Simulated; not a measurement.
# WS2/WSe2 (heterobilayer): band gap by G0W0 on PBE, part 2 of 2

Aim: the quasiparticle gap of WS2/WSe2 (heterobilayer), starting from PBE.

PBE, then G0W0 on it, plane waves, PAW. Known limits of the many-body steps: not at the basis limit; coarse mesh for a sheet; no spin-orbit coupling.

So far. Step 3 (The PBE band structure): The gap is indirect, with the least direct gap 0.03 eV higher.

## (4) G0W0 on the 9×9×1 mesh

Now the one-shot GW correction: screening in the RPA, then the self-energy of the levels asked for.

This step: G0W0 on PBE, plane waves, PAW.

Contents of input.yaml:

```yaml
crystal:
  lattice:
    - [3.2186971181, 0.0, 0.0]
    - [-1.6093485591, 2.7874734714, 0.0]
    - [0.0, 0.0, 42.1]
  atoms:
    - { symbol: W, position: [0.3333333333, 0.6666666667, 0.424600387] }
    - { symbol: S, position: [0.6666666667, 0.3333333333, 0.4614592014] }
    - { symbol: S, position: [0.6666666667, 0.3333333333, 0.3876700967] }
    - { symbol: W, position: [0.6666666667, 0.3333333333, 0.571715632] }
    - { symbol: Se, position: [0.0, 0.0, 0.6123299033] }
    - { symbol: Se, position: [0.0, 0.0, 0.5311489158] }
  periodic: [true, true, false]
kpoints:
  mp_grid: { grid: [9, 9, 1] }
hamiltonian:
  xc: pbe
scf:
  occupations: { method: fixed }
  convergence: { dr2_threshold: 1.0e-10 }
gw:
  n_empty_bands: 732
  ecut_chi: 90.0
  qp_bands: [v2, c2]
  qp_kpoints: band_edges
  screening: { model: contour_deformation }
```

On the command line:

```console
$ dft run input.yaml --threads 3 --pin off --max-ram 92160MiB --backend cuda --events-out ev --progress --plain --runs-dir out --devices 1 --max-vram 13GiB  # rebuilt from the run's record
```

Numbers of over 12 decimals in the logs are rounded to 6 here.

The log of the run:

```text
GPUs: using 1 of 1 available (devices: 1).
[...]
GPU FFT provider: cuFFT
GPU libraries: cuBLAS 13.8.2, cuFFT 12.4.0, cuSOLVER 12.3.4
Crystal: 6 atoms, lattice volume = 377.723 Å³
Basis set: ecut = 420 eV, 7497 PW (Γ)
Bands: 44, of which v1, the nominal top of the filled ones, is band 36 counted from 1 (35 counted from 0)
Symmetry: 6 space group operations
[...]
k-points: 12 of 81 (time reversal used)
[...]
GPU buffer pool allocated for 165888 grid points (all kernels)
[...]
SCF iter   1: F=—  HF=-33515.912903 eV  |F-HF|=—  |Δ(HF+E_count)|=         —  Δρ=2.83e-3  dr2=5.27e-2  ethr=1.77e-3  ⟨swp⟩=7.2  Hψ=2400  notcnv=0  defer=69
[...]
SCF iter  14: F=-33515.924547 eV  HF=-33515.924547 eV  |F-HF|=3.49e-10  |Δ(HF+E_count)|=  8.73e-11  Δρ=7.31e-8  dr2=4.44e-11  ethr=1.00e-12  ⟨swp⟩=17.8  Hψ=2766  notcnv=0
SCF 1 converged in 14 iterations: F = -33515.924547 eV  dr2 = 4.44e-11
[...]
the band table was solved once the SCF had ended and its energy, with any forces and stress, was formed, with the checks that follow a solve (2974 applications of the Hamiltonian). They found nothing against the state; the energy, forces and stress were not computed again (output.eigenvalues in the input reference)
[...]
G₀W₀ screening: q 1/12
[... further progress lines ...]
[...]
SCF converged after 14 iterations
Free energy (F): -33515.924547 eV
[...]
Internal energy: -33515.924547 eV  (E = F + TS)
E sigma→0 (E₀):  -33515.924547 eV
Fermi energy:    -5.049129 eV
[...]
--- Band table (eV; the first three rows and the last of 12) ---
  k-point 0: bands = [... 32 lower, -6.0505, -6.0505, -5.8582, -5.0491, -2.8992, -2.8992, -2.6964, -2.6964, ... 4 higher]
  k-point 1: bands = [... 32 lower, -6.3773, -6.1662, -5.8797, -5.3307, -3.0329, -2.9604, -2.8705, -2.5487, ... 4 higher]
  k-point 2: bands = [... 32 lower, -6.6619, -6.5370, -6.2756, -6.0103, -3.4467, -3.1573, -3.0281, -2.6429, ... 4 higher]
  k-point 11: bands = [... 32 lower, -7.8743, -7.6748, -5.6903, -5.0813, -4.0344, -3.1134, -2.5170, -2.3529, ... 4 higher]
--- G₀W₀: contour deformation, 7 samples at zero and on the imaginary axis and 2 off it, 81 q-points, 732 empty bands' worth ---
  eigenvalues of the whole cell's RPA ε∞ on this k-mesh (on a slab, of 1 + 4πα/V) = 1.2502, 5.0364, 5.0364; static W/v taken at q = 0 is 0.371557
  gw.qp_kpoints: band_edges: 9 of 12 stored k-points solved, in 1 pass; an edge of the gap read off the rows below is read off those points alone
    valence top: of the k-points left out ik 7 came nearest to being solved in a further pass, in band 36 (counted from 1, as in the quasiparticle table): it holds the edge there only if its correction is more favourable than any solved in that band by at least 0.655 eV; those differ by 0.211 eV
    conduction bottom: of the k-points left out ik 2 came nearest to being solved in a further pass, in band 37 (counted from 1, as in the quasiparticle table): it holds the edge there only if its correction is more favourable than any solved in that band by at least 0.506 eV; those differ by 0.176 eV
    ik  band        ε_KS         Σx   Σc(E_QP)       V_xc       Z   E_QP_lin       E_QP  E_QP is
     0    35     -5.8582   -18.1753     0.9508   -16.9425  0.7379    -6.1418    -6.1402  root
     0    36     -5.0491   -19.1007     0.5755   -18.3270  0.7451    -5.2479    -5.2473  root
     0    37     -2.8992   -13.6458    -4.0549   -18.2345  0.7418    -2.3584    -2.3655  root
     0    38     -2.8992   -13.6458    -4.0549   -18.2345  0.7418    -2.3584    -2.3655  root
     1    35     -5.8797   -18.4456     0.9795   -17.1925  0.7378    -6.1549    -6.1532  root
     1    36     -5.3307   -19.1164     0.7435   -18.1612  0.7441    -5.5431    -5.5423  root
     1    37     -3.0329   -13.3622    -3.9161   -17.7514  0.7380    -2.5543    -2.5599  root
     1    38     -2.9604   -13.7905    -4.0288   -18.3106  0.7422    -2.4633    -2.4691  root
     3    35     -6.4393   -18.4538     1.3584   -16.8053  0.7306    -6.7314    -6.7294  root
     3    36     -6.0303   -18.9817     1.5768   -17.0354  0.7470    -6.4028    -6.3998  root
     3    37     -3.2149   -15.2938    -4.1367   -19.9231  0.7310    -2.7161    -2.7223  root
     3    38     -3.2113   -13.8139    -3.9619   -18.1691  0.7404    -2.8144    -2.8180  root
     4    35     -6.2416   -17.9020     1.4163   -16.1129  0.7431    -6.6183    -6.6144  root
     4    36     -5.7892   -18.3843     1.5671   -16.4078  0.7537    -6.2022    -6.1987  root
     4    37     -3.0346   -16.3438    -4.4661   -21.3308  0.7246    -2.5059    -2.5138  root
     4    38     -2.6581   -15.1262    -4.5117   -20.0915  0.7201    -2.1971    -2.2046  root
     6    35     -6.5249   -18.9703     1.4981   -17.1460  0.7367    -6.8536    -6.8512  root
     6    36     -5.8892   -19.3235     1.2027   -17.8552  0.7388    -6.1564    -6.1548  root
     6    37     -3.6472   -13.4083    -3.5947   -17.3674  0.7489    -3.2802    -3.2828  root
     6    38     -3.3398   -13.9358    -3.8247   -18.1758  0.7428    -2.9207    -2.9246  root
     8    35     -6.2632   -18.5647     1.1263   -17.1573  0.7409    -6.5461    -6.5444  root
     8    36     -5.5478   -18.0639     1.0703   -16.6621  0.7489    -5.8815    -5.8793  root
     8    37     -3.1030   -16.3150    -4.2717   -21.0787  0.7250    -2.6042    -2.6111  root
     8    38     -2.5175   -15.7127    -4.4208   -20.5767  0.7220    -2.0684    -2.0743  root
     9    35     -6.4419   -19.2767     1.1541   -17.8882  0.7329    -6.6773    -6.6762  root
     9    36     -5.7006   -18.8323     0.9988   -17.5780  0.7396    -5.9574    -5.9561  root
     9    37     -3.5516   -13.6647    -3.6142   -17.6364  0.7482    -3.1916    -3.1941  root
     9    38     -3.0307   -13.8106    -3.7861   -17.9806  0.7417    -2.6433    -2.6468  root
    10    35     -6.0686   -18.8336     0.7371   -17.8840  0.7392    -6.2819    -6.2811  root
    10    36     -5.4021   -18.3051     0.7171   -17.3354  0.7440    -5.6558    -5.6547  root
    10    37     -3.4898   -15.8665    -3.8150   -20.1310  0.7341    -3.0356    -3.0403  root
    10    38     -2.8623   -15.1429    -3.9199   -19.4562  0.7380    -2.4648    -2.4689  root
    11    35     -5.6903   -18.8602     0.3837   -18.2948  0.7427    -5.8725    -5.8720  root
    11    36     -5.0813   -18.3627     0.4559   -17.6795  0.7453    -5.3094    -5.3086  root
    11    37     -4.0344   -15.7805    -3.4850   -19.7042  0.7421    -3.5921    -3.5957  root
    11    38     -3.1134   -15.7520    -3.8047   -19.9700  0.7395    -2.6966    -2.7001  root
```

Wall time 3 min (1 × NVIDIA H100 80GB HBM3 (shared by 6 runs) with 3 threads of AMD EPYC 7R13 (Zen 3), shared host); peak memory 3.7 GiB; 4.9 min of CPU time.

This step gave:

```yaml
bands_summed: 768
plane_waves_in_the_screening_matrix: 791
q_points_in_the_mesh: 81
g0w0_gap_on_the_mesh: 1.652 eV
k_of_the_valence_top: 0, 0, 0
k_of_the_conduction_bottom: 0.3333, 0.3333, 0
starting_gap_on_the_mesh: 1.015 eV
z_at_the_valence_top: 0.7451
z_at_the_conduction_bottom: 0.7421
least_direct_g0w0_gap_on_the_computed_points: 1.713 eV
```

The gap on the mesh goes from 1.01 eV to 1.65 eV, a correction of +0.64 eV. Between the two edge states, bare exchange in place of the xc potential would open the gap by 4.70 eV, and correlation takes back 4.06 eV.

Limits: finite bands, cutoff and mesh; coarse mesh for a sheet; no spin-orbit coupling. v1 is the top filled band, c1 the lowest empty one. Levels before and after the correction, in eV, zero at the valence-band top of each column:

|  | conduction bottom | valence top |
| --- | --- | --- |
| Kohn-Sham | 1.01 | 0.00 |
| G0W0 | 1.65 | 0.00 |

|  | level | occupation | energy (eV) |
| --- | --- | --- | --- |
| Kohn-Sham | Γ v2 | 2 | -0.809 |
| Kohn-Sham | Γ v1 | 2 | 0.000 |
| Kohn-Sham | Γ c1-c2 | 0 | 2.150 |
| Kohn-Sham | (0.333 0.333 0) v2 | 2 | -0.641 |
| Kohn-Sham | (0.333 0.333 0) v1 | 2 | -0.032 |
| Kohn-Sham | (0.333 0.333 0) c1 | 0 | 1.015 |
| Kohn-Sham | (0.333 0.333 0) c2 | 0 | 1.936 |
| G0W0 | Γ v2 | 2 | -0.893 |
| G0W0 | Γ v1 | 2 | 0.000 |
| G0W0 | Γ c1-c2 | 0 | 2.882 |
| G0W0 | (0.333 0.333 0) v2 | 2 | -0.625 |
| G0W0 | (0.333 0.333 0) v1 | 2 | -0.061 |
| G0W0 | (0.333 0.333 0) c1 | 0 | 1.652 |
| G0W0 | (0.333 0.333 0) c2 | 0 | 2.547 |

How the two edges are built up, in eV (the quasiparticle level is the starting level plus Σx plus Σc less Vxc):

```csv
run,edge,start,Σx,Σc,Vxc,Z,QP
G0W0,valence top,-5.05,-19.10,0.58,-18.33,0.75,-5.25
G0W0,conduction bottom,-4.03,-15.78,-3.48,-19.70,0.74,-3.60
```

## (5) What spin-orbit coupling does to the gap

Spin-orbit coupling can split or shift the edges; a non-collinear run measures by how much.

This step: DFT, PBE with spin-orbit coupling, plane waves, PAW.

input.yaml, the sections that differ from step 4:

```yaml
kpoints:
  mp_grid: { grid: [9, 9, 1] }
  band_path:
    path: [[0.0, 0.0, 0.0], [0.5, 0.0, 0.0], [0.3333333333, 0.3333333333, 0.0]]
    npoints: 1
scf:
  occupations: { method: fermi_dirac, width: 0.02 }
  n_extra_bands: 12
magnetization:
  noncollinear: true
  spin_orbit: true
output:
  eigenvalues: true
  forces: true
  stress: true
# crystal, hamiltonian: as in step 4
# gw: removed
```

The log of the run:

```text
[...]
GPUs: using 1 of 1 available (devices: 1).
[...]
non-collinear run that drives no moment, with spin-orbit: no starting moment large enough to seed its density (crystal.atoms[].spin), no starting occupations that ask for one, no magnetisation constraint and no magnetic field, so the semilocal B_xc is pinned to zero
[...]
GPU FFT provider: cuFFT
GPU libraries: cuBLAS 13.8.2, cuFFT 12.4.0, cuSOLVER 12.3.4
Crystal: 6 atoms, lattice volume = 377.723 Å³
Basis set: ecut = 420 eV, 7497 PW (Γ), exchange–correlation on 48×48×576 points (8 copies of the dense FFT grid, shifted against one another)
Bands: 84, of which v1, the nominal top of the filled ones, is band 72 counted from 1 (71 counted from 0)
Symmetry: 6 space group operations + 6 with time reversal
[...]
k-points: 12 of 81 (time reversal used)
Projection manifold: j_resolved (fully-relativistic pseudo-atomic orbitals)
[...]
GPU buffer pool allocated for 165888 grid points (all kernels)
[...]
SCF iter   1: F=—  HF=-33566.127818 eV  |F-HF|=—  |Δ(HF+E_count)|=         —  Δρ=2.21e-2  dr2=2.56e0  dr2_m=0.00e0 (ungated)  ethr=3.10e-3  |M|=0.00e0 ∫|m|=0.00e0 μB  |m|>n=0.0e0 m-floor=0.0e0 τ_xc=0.0e0  β_m=0.30  ⟨swp⟩=11.0  Hψ=6327  notcnv=0
[...]
spin=Noncollinear: Resta preconditioning applied to the charge; magnetization (m_x, m_y, m_z) channels mix plain (no charge-response kernel on spin).
[...]
Absolute magnetization: 0.0000 μB (∫|m|)
  site 0: m = (+0.0000, +0.0000, +0.0000) μB, |m| = 0.0000 μB  (R = 1.00 Å)
  site 1: m = (+0.0000, +0.0000, +0.0000) μB, |m| = 0.0000 μB  (R = 1.00 Å)
  site 2: m = (+0.0000, +0.0000, +0.0000) μB, |m| = 0.0000 μB  (R = 1.00 Å)
  site 3: m = (+0.0000, +0.0000, +0.0000) μB, |m| = 0.0000 μB  (R = 1.04 Å)
  site 4: m = (+0.0000, +0.0000, +0.0000) μB, |m| = 0.0000 μB  (R = 1.04 Å)
  site 5: m = (+0.0000, +0.0000, +0.0000) μB, |m| = 0.0000 μB  (R = 1.04 Å)
Free energy (F): -33565.459355 eV
[...]
Internal energy: -33565.459355 eV  (E = F + TS)
E sigma→0 (E₀):  -33565.459355 eV
Fermi energy:    -4.461013 eV
[...]
--- Forces (eV/Å), atoms counted from 1 ---
  atom   1  W     -0.00000000    -0.00000000    -0.08822564
  atom   2  S      0.00000000    -0.00000000    -0.03065814
  atom   3  S      0.00000000     0.00000000    -0.11878522
  atom   4  W     -0.00000000    -0.00000000     0.08469183
  atom   5  Se     0.00000000     0.00000000     0.13167539
  atom   6  Se     0.00000000     0.00000000     0.02129423
  max |Σ_I F_I| component: 7.55e-6 eV/Å
--- 2D stress c σ (N/m, compression-positive) ---
        4.280154      -0.000000       0.000000
       -0.000000       4.280154       0.000000
        0.000000       0.000000       0.000000
  P = ½ c Tr σ = 4.2802 N/m
--- Band table (eV; the first three rows and the last of 12) ---
  k-point 0: bands = [... 68 lower, -5.7490, -5.7490, -5.0073, -5.0073, -2.9686, -2.9686, -2.9183, -2.9183, ... 8 higher]
  k-point 1: bands = [... 68 lower, -5.8325, -5.7900, -5.3168, -5.2706, -3.1667, -3.1153, -2.9313, -2.8899, ... 8 higher]
  k-point 2: bands = [... 68 lower, -6.2495, -6.2495, -5.9558, -5.9462, -3.4853, -3.4852, -3.1918, -3.1614, ... 8 higher]
  k-point 11: bands = [... 68 lower, -5.8967, -5.4599, -5.2822, -4.8591, -4.0572, -4.0352, -3.2142, -3.1238, ... 8 higher]
[key lines of the parts left out:]
SCF converged after 12 iterations
Magnetization: |M| = 0.0000 μB,  M = (+0.0000, +0.0000, +0.0000) μB
```

Run time: 6.5 s. Hardware: 1 × NVIDIA H100 80GB HBM3 (shared by 6 runs) with 3 threads; peak memory 1.2 GiB.

This step gave:

```
gap                             : 0.8020 eV
valence top at                  : K
conduction bottom at            : K
least direct gap                : 0.8020 eV
cell height                     : 42.1 Å
thickness between outer atoms   : 9.458 Å
ionisation potential (top face) : 4.766 eV
electron affinity (top face)    : 3.964 eV
```

The gap stands −0.21 eV against PBE, and the valence top moves to (0.333, 0.333, 0.000).

With spin-orbit coupling the PBE gap goes from 1.015 eV to 0.802 eV, a change of −0.213 eV, read at the same corners and edge points and on the mesh. Added to the G0W0 gap, 1.652 eV, it gives 1.439 eV.

## (6) Results

* PBE gap: 1.01 eV, indirect (only 32 meV under the direct gap)
* G0W0 gap on the mesh: 1.65 eV, from k = Γ to k = (0.333, 0.333, 0.000)
* with the spin-orbit change: 1.44 eV
* GW settings: 9×9×1 mesh, 732 empty bands, screening to 90 eV
* known limits: not at the basis limit; coarse mesh for a sheet

G0W0 changes the gap by +0.64 eV, from 1.01 eV to 1.65 eV on the mesh: the valence edge shifts by −0.20 eV and the conduction edge by +0.44 eV on the run's own scale; in a sheet such absolute shifts are far from their band limit. Z is 0.75 and 0.74 at the edges, as usual for well-defined quasiparticles. The GW step took 3 min, about 18 times the 10 s of the PBE step. The run is at finite bands, cutoff and mesh; with a second rung (339 bands and 50 eV gave 1.63 eV, 768 bands and 90 eV 1.65 eV), a line in one over the bands estimates the limit at 1.67 eV on this mesh. The coupling also moves a band edge to another k point, so its change of the gap does not carry over to G0W0 exactly. The mesh in the plane is coarse for a sheet; gap and any exciton binding can still move on denser ones.

[Paths, hosts, dates, memory and timing lines, banners, echoed tables and standing remarks are left out of the program output.]

[Logs are printed without paths, hosts, clocks, repeated set-up lines and the standing remarks that a program may print on its own settings, such as how far it seeks lower states.]

[Runs of the session that timed out or met a known fault of the program may be left out.]

[Cells called generated may have been cut or substituted from an entry of the Crystallography Open Database or the Materials Project.]

[Hosts, paths, dates, database ids (printed as entryN), source tags and the programs' standing remarks are cut or masked in the printed files.]
